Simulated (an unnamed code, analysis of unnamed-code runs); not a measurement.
# A defect in a sheet: Hf_S in monolayer HfS2

We look for the structure, spin, formation energy and gap states of neutral Hf_S in monolayer HfS2. Model: a cell of 27 host atoms with 1 S taken out and 1 Hf put in.

Calculated with the unnamed code; plane-wave PAW DFT, PBEsol; supercells relaxed in a periodic cell with vacuum, the primitive cell and the final single points with the Coulomb interaction cut along the normal.

### Step 1. The starting structure

The cell holds 27 atoms: 10 Hf and 17 S. Cell: a = 10.791 Å, b = 10.791 Å, c = 33.000 Å, α = 90.0°, β = 90.0°, γ = 120.0°. It derives from HfS2 (HfS2 monolayer (from P-3m1)), repeated 3×3×1. Vacuum lies along c. Nearest the centre at fractional (0.556, 0.444, 0.544): Hf14 at 0.00 Å, Hf10 at 2.53 Å, Hf1 at 2.53 Å, Hf13 at 2.53 Å, S24 at 3.56 Å, S12 at 3.56 Å, S15 at 3.56 Å, S23 at 3.60 Å.

Coordinates:

```xyz
27
Lattice="10.7913 0.0000 0.0000 -5.3957 9.3456 0.0000 0.0000 0.0000 33.0000" Properties=species:S:1:pos:R:3
Hf    1.7986    3.1152   16.5000
S     1.7986    1.0384   17.9457
S     0.0000    2.0768   15.0543
Hf    0.0000    6.2304   16.5000
S     0.0000    4.1536   17.9457
S    -1.7986    5.1920   15.0543
Hf   -1.7986    9.3456   16.5000
S    -1.7986    7.2688   17.9457
S    -3.5971    8.3072   15.0543
Hf    5.3957    3.1152   16.5000
S     5.3957    1.0384   17.9457
S     3.5971    2.0768   15.0543
Hf    3.5971    6.2304   16.5000
Hf    3.5971    4.1536   17.9457
S     1.7986    5.1920   15.0543
Hf    1.7986    9.3456   16.5000
S     1.7986    7.2688   17.9457
S     0.0000    8.3072   15.0543
Hf    8.9928    3.1152   16.5000
S     8.9928    1.0384   17.9457
S     7.1942    2.0768   15.0543
Hf    7.1942    6.2304   16.5000
S     7.1942    4.1536   17.9457
S     5.3957    5.1920   15.0543
Hf    5.3957    9.3456   16.5000
S     5.3957    7.2688   17.9457
S     3.5971    8.3072   15.0543
```

The cell's shortest repeat is 10.8 Å.

### Step 2. The perfect sheet

One layer is cut from the bulk crystal and relaxed, atoms and in-plane cell, with the Coulomb interaction cut along the normal so that the layer doesn't feel its images.

cell/input.yaml

```yaml
crystal:
  lattice:
    - [3.639664, 0.0, 0.0]
    - [-1.819832, 3.152042, 0.0]
    - [0.0, 0.0, 26.858806]
  atoms:
    - { symbol: Hf, position: [1.0, 1.0, 0.5] }
    - { symbol: S, position: [0.6666667, 0.3333333, 0.5532192] }
    - { symbol: S, position: [0.3333333, 0.6666667, 0.4467808] }
  periodic: [true, true, false]
basis:
  ecutwfc: 420
  xc_grid: 2
hamiltonian:
  xc: pbesol
kpoints:
  mp_grid: { grid: [10, 10, 1] }
scf:
  occupations: { method: fermi_dirac, width: 0.02 }
  max_iter: 80
relax:
  f_tol: 0.005
  max_steps: 60
  cell: {}
output:
  forces: true
checkpoint:
  write: "../cell.run"
  compress: false
  write_wavefunctions: false
  write_every: 100000
```

Started as:

```bash
$ dft run input.yaml --threads 4 --pin off --max-ram 15073MiB --backend cpu --events-out ev --progress --plain --runs-dir out
```

Numbers of over 12 decimals in the logs are rounded to 6 here.

Output:

```text
[... repeated set-up lines and file paths are left out, and long positions are rounded to six places ...]
Warning: crystal.periodic: the lattice vector that does not repeat stood 0.000° off the slab's normal, 26.859 Å along it as the deck builds it. [...]
crystal.periodic: the lattice vector that does not repeat stood 0.000° off the slab's normal, 26.859 Å along it as the deck builds it. [...]
Engine: dft, aarch64-unknown-linux-gnu
Pseudopotentials: kind: paw
Pseudopotential: Hf, paw, valence charge 26, recommended cutoff 420 eV (normal), Hf.paw
Pseudopotential: S, paw, valence charge 6, recommended cutoff 420 eV (normal), S.paw
Functional definition: PBEsol
  exchange = pbesol_x
  correlation = pbesol_c
Crystal: 3 atoms, lattice volume = 338.637 Å³
Basis set: ecut = 420 eV, 6519 PW (Γ), exchange–correlation on 50×50×400 points (8 copies of the dense FFT grid, shifted against one another)
Bands: 23, of which v1, the nominal top of the filled ones, is band 19 counted from 1 (18 counted from 0)
Symmetry: 12 space group operations
Space group: P-3m1 (ITA 164), of the structure as read, at distance tolerance 7.0e-5 Å
k-points: 14 of 100
Non-local potential: Hf, projectors of the file, l = 0: 3, l = 1: 2, l = 2: 2, l = 3: 3
Non-local potential: S, projectors of the file, l = 0: 2, l = 1: 2, l = 2: 2
PAW form: soft (Blöchl's): semilocal exchange-correlation on the pseudo side does not see the compensation charge
PAW frozen core: Hf, regenerated for the run's functional, and the local potential with it (the file was generated under x = pbe(κ = 0.804, μ = 0.219515), c = pbe(β = 0.066725))
PAW frozen core: S, regenerated for the run's functional, and the local potential with it (the file was generated under x = pbe(κ = 0.804, μ = 0.219515), c = pbe(β = 0.066725))
PAW one-centre angular grid: Hf, 590 points (default); XC on 64 Gauss nodes
PAW one-centre angular grid: S, 110 points (default); XC on 64 Gauss nodes
Initial density: superposition of atomic densities (neutral atoms: chi_scale 0, normalization atom), corrected by the library's trained network
Initial wavefunctions: pseudopotential atomic-orbital guess
Functional: x = pbesol(κ = 0.804, μ = 0.123457), c = pbesol(β = 0.046)
SCF iter   1: F=—  HF=-17372.537977 eV  |F-HF|=—  |Δ(HF+E_count)|=         —  Δρ=2.61e-3  dr2=4.48e-2  ethr=1.77e-3  ⟨swp⟩=13.9  Hψ=2446  notcnv=0
preconditioner: auto → none  [insulator: Δε(μ)=1.138 eV  Ē_g=11.616 eV  σ=0.020 eV  W_gap=1.00  n_scr=16 (ndim 8)  ℏωp=11.1 eV  f_vac=0.783  D(μ)=0.00/eV (n_scr^D=0)  ε∞_Penn≈1.9]
SCF iter   2: F=—  HF=-17372.536882 eV  |F-HF|=—  |Δ(HF+E_count)|=   1.10e-3  Δρ=1.73e-3  dr2=3.56e-2  ethr=1.18e-4  ⟨swp⟩=4.6  Hψ=953  notcnv=0
[...]
relax step   1: F+E_penalty+E_count = -17372.52988193 eV  Δ(F+E_penalty+E_count) = +0.000e0 eV  max|allowed force component| = 4.024e-2 eV/Å  Δτ_max = 0.0000 Å  P = -1.201 N/m  Ω = 338.637 Å³  fix = [c, alpha, beta]  reactions: c +0.000 N/m  (8 SCF iters, dr2 threshold 1.00e-7 eV, accepted)
[...]
relax step   2: F+E_penalty+E_count = -17372.53950016 eV  Δ(F+E_penalty+E_count) = -9.618e-3 eV  max|allowed force component| = 3.900e-2 eV/Å  Δτ_max = 0.0196 Å  P = -0.086 N/m  Ω = 330.722 Å³  energy of the carried Pulay correction = +2.228e-4 eV  fix = [c, alpha, beta]  reactions: c -0.000 N/m  (6 SCF iters, dr2 threshold 3.00e-7 eV, accepted)
[...]
relax step   5: F+E_penalty+E_count = -17372.53940514 eV  Δ(F+E_penalty+E_count) = +2.188e-4 eV  max|allowed force component| = 5.513e-5 eV/Å  Δτ_max = 0.0000 Å  P = -0.001 N/m  Ω = 330.765 Å³  fix = [c, alpha, beta]  reactions: c -0.000 N/m  stress off target by 1.11e-3 N/m on what of the cell is left free  SCF on the basis re-selected at this cell (its energy is not comparable with the rows above)  (7 SCF iters)
basis re-selected at this cell: Δ(F+E_penalty+E_count) = +2.188e-4 eV, ΔP = -0.000 N/m vs the last step (what re-selecting the basis moved, of the pressure what is left beyond the Pulay correction that the steps carried, after the strain that the cell walked [...]
SCF converged after 7 iterations
Free energy (F): -17372.539405 eV
Harris-Foulkes:  -17372.539405 eV  (|F-HF|=1.09e-11)
Internal energy: -17372.539405 eV  (E = F + TS)
E sigma→0 (E₀):  -17372.539405 eV
Fermi energy:    -5.749375 eV
--- Per-component energies (eV) ---
  E_band       = -787.598081
  E_kinetic    = 634.891728
  E_local      = -79603.890804  (includes V_loc(G=0)·N_el)
  E_nonlocal   = -1180.780603
  E_hartree    = 39195.411434
  E_xc         = -489.580625
  E_vxc        = -440.151672  (∫ρ·V_xc dr)
  E_paw        = -7974.935006  (= ΣΔE_a)
  E_vpaw       = 1411.510439  (= ΣTr[D̂ρ^β])
  E_aug_tail   = 0.000002  (compensation charges beyond the density's cutoff)
  E_ewald      = 32044.969478
  E_core_change = 1.374990  (= ΣΔE_core)
  E_smearing   = -0.000000  (= −TS)
  E_closure    = -0.000000  (closes the sum)
  Σ components = -17372.539405   (vs F -17372.539405, Δ=0.00e0)
--- Forces (eV/Å), atoms counted from 1 ---
  atom   1  Hf    -0.00000000    -0.00000000     0.00000000
  atom   2  S     -0.00000000     0.00000000     0.00005513
  atom   3  S      0.00000000    -0.00000000    -0.00005513
  max |Σ_I F_I| component: 6.73e-29 eV/Å
--- 2D stress c σ (N/m, compression-positive) ---
       -0.001113       0.000000      -0.000000
        0.000000      -0.001113      -0.000000
       -0.000000      -0.000000      -0.000000
  P = ½ c Tr σ = -0.0011 N/m
--- Relaxed structure (4 steps of the walk, 3 accepted, 1 SCFs on fresh bases) ---
  F+E_penalty+E_count = -17372.53940514 eV   max|allowed force component| = 5.513e-5 eV/Å   (the final SCF, on the basis selected at the relaxed cell)
  cell:  # Å, volume = 330.7649 Å³
    - [3.597110, 0.0, 0]
    - [-1.798555, 3.115189, 0]
    - [0, 0, 29.517617]
  atoms:
    - { symbol: Hf, position: [1.000000, 1.000000, 0.454962] }
    - { symbol: S, position: [0.666667, 0.333333, 0.503939] }
    - { symbol: S, position: [0.333333, 0.666667, 0.405986] }
```

Wall time 9.6 s (4 threads of Arm Neoverse V1, shared host); peak memory 0.64 GiB.

The in-plane vectors went from 3.640 and 3.640 Å, as in the bulk, to 3.597 and 3.597 Å; the layer is 2.89 Å thick between its outer atoms.

### Step 3. Does the sheet stay flat and symmetric?

The defect-free supercell is relaxed from atoms displaced by 0.08 Å at random. A buckling or a charge-density wave of the sheet itself would otherwise be counted to the defect.

pristine.relax/input.yaml

```yaml
crystal:
  lattice:
    - [10.791330164, 0.0, 0.0]
    - [-5.395665082, 9.3455660626, 0.0]
    - [0.0, 0.0, 15.0]
  atoms:
    - { symbol: Hf, position: [0.3333333333, 0.3333333333, 0.5] }
    - { symbol: S, position: [0.2222222222, 0.1111111111, 0.5963780819] }
    - { symbol: S, position: [0.1111111111, 0.2222222222, 0.4036219181] }
    - { symbol: Hf, position: [0.3333333333, 0.6666666667, 0.5] }
[... 17 atom lines left out ...]
    - { symbol: Hf, position: [1.0, 0.6666666667, 0.5] }
    - { symbol: S, position: [0.8888888889, 0.4444444444, 0.5963780819] }
    - { symbol: S, position: [0.7777777778, 0.5555555556, 0.4036219181] }
    - { symbol: Hf, position: [1.0, 1.0, 0.5] }
    - { symbol: S, position: [0.8888888889, 0.7777777778, 0.5963780819] }
    - { symbol: S, position: [0.7777777778, 0.8888888889, 0.4036219181] }
basis:
  ecutwfc: 420
  xc_grid: 2
hamiltonian:
  xc: pbesol
kpoints:
  mp_grid: { grid: [2, 2, 1] }
scf:
  occupations: { method: fermi_dirac, width: 0.01 }
  max_iter: 80
output:
  forces: true
relax:
  f_tol: 0.015
  max_steps: 100
  random_displacement: { amplitude: 0.08, seed: 5762 }
```

Output:

```text
[...]
Crystal: 27 atoms, lattice volume = 1512.766 Å³
Basis set: ecut = 420 eV, 29463 PW (Γ), exchange–correlation on 150×150×216 points (8 copies of the dense FFT grid, shifted against one another)
Bands: 206, of which v1, the nominal top of the filled ones, is band 171 counted from 1 (170 counted from 0)
Symmetry: 1 space group operations
k-points: 4
[...]
SCF iter   1: F=—  HF=-156352.073207 eV  |F-HF|=—  |Δ(HF+E_count)|=         —  Δρ=3.28e-3  dr2=3.03e-1  ethr=1.77e-3  ⟨swp⟩=7.2  Hψ=3322  notcnv=0  defer=53
[...]
SCF iter   7: F=-156352.037261 eV  HF=-156352.037259 eV  |F-HF|=1.67e-6  |Δ(HF+E_count)|=   2.42e-6  Δρ=9.90e-6  dr2=2.25e-6  ethr=1.64e-9  ⟨swp⟩=5.0  Hψ=2829  notcnv=0
SCF 1 converged in 7 iterations: F = -156352.037261 eV  dr2 = 2.25e-6
[...]
- { symbol: Hf, position: [0.332996, 0.666460, 0.500179] }
    - { symbol: S, position: [0.221896, 0.444264, 0.596521] }
    - { symbol: S, position: [0.110765, 0.555325, 0.403863] }
    - { symbol: Hf, position: [0.333000, 0.999790, 0.500219] }
    - { symbol: S, position: [0.221868, 0.777555, 0.596500] }
    - { symbol: S, position: [0.110782, 0.888714, 0.403870] }
    - { symbol: Hf, position: [0.666325, 0.333131, 0.500240] }
    - { symbol: S, position: [0.555201, 0.110894, 0.596545] }
    - { symbol: S, position: [0.444128, 0.222037, 0.403903] }
    - { symbol: Hf, position: [0.666331, 0.666464, 0.500308] }
[...]
- { symbol: Hf, position: [0.666334, 0.999791, 0.500226] }
[...]
- { symbol: Hf, position: [0.999650, 0.333134, 0.500227] }
[...]
- { symbol: Hf, position: [0.999663, 0.666471, 0.500150] }
    - { symbol: S, position: [0.888586, 0.444286, 0.596527] }
    - { symbol: S, position: [0.777376, 0.555350, 0.403916] }
    - { symbol: Hf, position: [0.999669, 0.999806, 0.500213] }
    - { symbol: S, position: [0.888619, 0.777589, 0.596546] }
    - { symbol: S, position: [0.777409, 0.888643, 0.403932] }
[key lines of the parts left out:]
SCF converged after 6 iterations
Free energy (F): -156352.735762 eV
Fermi energy:    0.303366 eV
```

It took 91 s on 4 threads; peak memory 5.1 GiB; 5.9 min of CPU time.

A first try of the k-points missed the dense mesh's energy by 78 meV an atom, so the mesh was refined. At a 2×2×1 Γ-centred mesh the symmetric supercell lies within 5 meV an atom of the primitive cell's dense mesh.

It returns to the energy of the symmetric cell, so the symmetric sheet is kept as the host.

### Step 4. Band edges against the vacuum level

With the interaction cut along the normal, the potential far from the sheet is the zero of energy, so band edges and defect states of different cells share one scale, as long as a cell has no dipole along the normal.

host/input.yaml

```yaml
crystal:
  lattice:
    - [3.5971100547, 0.0, 0.0]
    - [-1.7985550273, 3.1151886875, 0.0]
    - [0.0, 0.0, 33.0]
  atoms:
    - { symbol: Hf, position: [1.0, 1.0, 0.5] }
    - { symbol: S, position: [0.6666666667, 0.3333333333, 0.5438082191] }
    - { symbol: S, position: [0.3333333333, 0.6666666667, 0.4561917809] }
  periodic: [true, true, false]
basis:
  ecutwfc: 420
  xc_grid: 2
hamiltonian:
  xc: pbesol
kpoints:
  mp_grid: { grid: [6, 6, 1] }
  band_path: { path: [VBM, CBM], npoints: 1 }
scf:
  occupations: { method: fixed }
  max_iter: 80
output:
  forces: true
  eigenvalues: true
  write_potential: true
  volumetric_format: npy
```

Output:

```text
[...]
Crystal: 3 atoms, lattice volume = 369.787 Å³
Basis set: ecut = 420 eV, 7155 PW (Γ), exchange–correlation on 50×50×450 points (8 copies of the dense FFT grid, shifted against one another)
Bands: 23, of which v1, the nominal top of the filled ones, is band 19 counted from 1 (18 counted from 0)
Symmetry: 12 space group operations
[...]
k-points: 7 of 36
[...]
SCF iter   1: F=—  HF=-17372.530917 eV  |F-HF|=—  |Δ(HF+E_count)|=         —  Δρ=2.19e-3  dr2=3.30e-2  ethr=1.77e-3  ⟨swp⟩=7.3  Hψ=878  notcnv=0  defer=13
[...]
SCF iter   7: F=-17372.526195 eV  HF=-17372.526195 eV  |F-HF|=9.81e-8  |Δ(HF+E_count)|=   1.18e-7  Δρ=1.86e-6  dr2=8.30e-9  ethr=2.63e-10  ⟨swp⟩=29.3  Hψ=2160  notcnv=0
SCF 1 converged in 7 iterations: F = -17372.526195 eV  dr2 = 8.30e-9
[...]
NSCF: frozen V_eff on 7 k-points
[...]
SCF converged after 7 iterations
Free energy (F): -17372.526195 eV
[...]
Internal energy: -17372.526195 eV  (E = F + TS)
E sigma→0 (E₀):  -17372.526195 eV
Fermi energy:    -6.289799 eV
[...]
--- Forces (eV/Å), atoms counted from 1 ---
  atom   1  Hf     0.00000000    -0.00000000     0.00000000
  atom   2  S     -0.00000000    -0.00000000    -0.01036467
  atom   3  S      0.00000000     0.00000000     0.01036467
  max |Σ_I F_I| component: 9.25e-18 eV/Å
--- Band table (eV; the first three rows and the last of 7) ---
[...]
[... further k-points left out ...]
```

Run time: 3.6 s. Hardware: 4 threads; peak memory 0.62 GiB.

The band edges were searched for over the zone, on the density of this mesh. The valence top lies 6.29 eV and the conduction bottom 5.20 eV below the vacuum level: a gap of 1.09 eV.

(Continued in part 2 of 3.)

[Logs are printed without paths, hosts, clocks, repeated set-up lines and the standing remarks that a program may print on its own settings, such as how far it seeks lower states.]

[Hosts, paths, dates, database ids (printed as entryN), source tags and the programs' standing remarks are cut or masked in the printed files.]

[Maps of the electrostatic potential energy from the unnamed code leave out the sawtooth potential of an applied field or a dipole correction, so their vacuum need not be flat.]
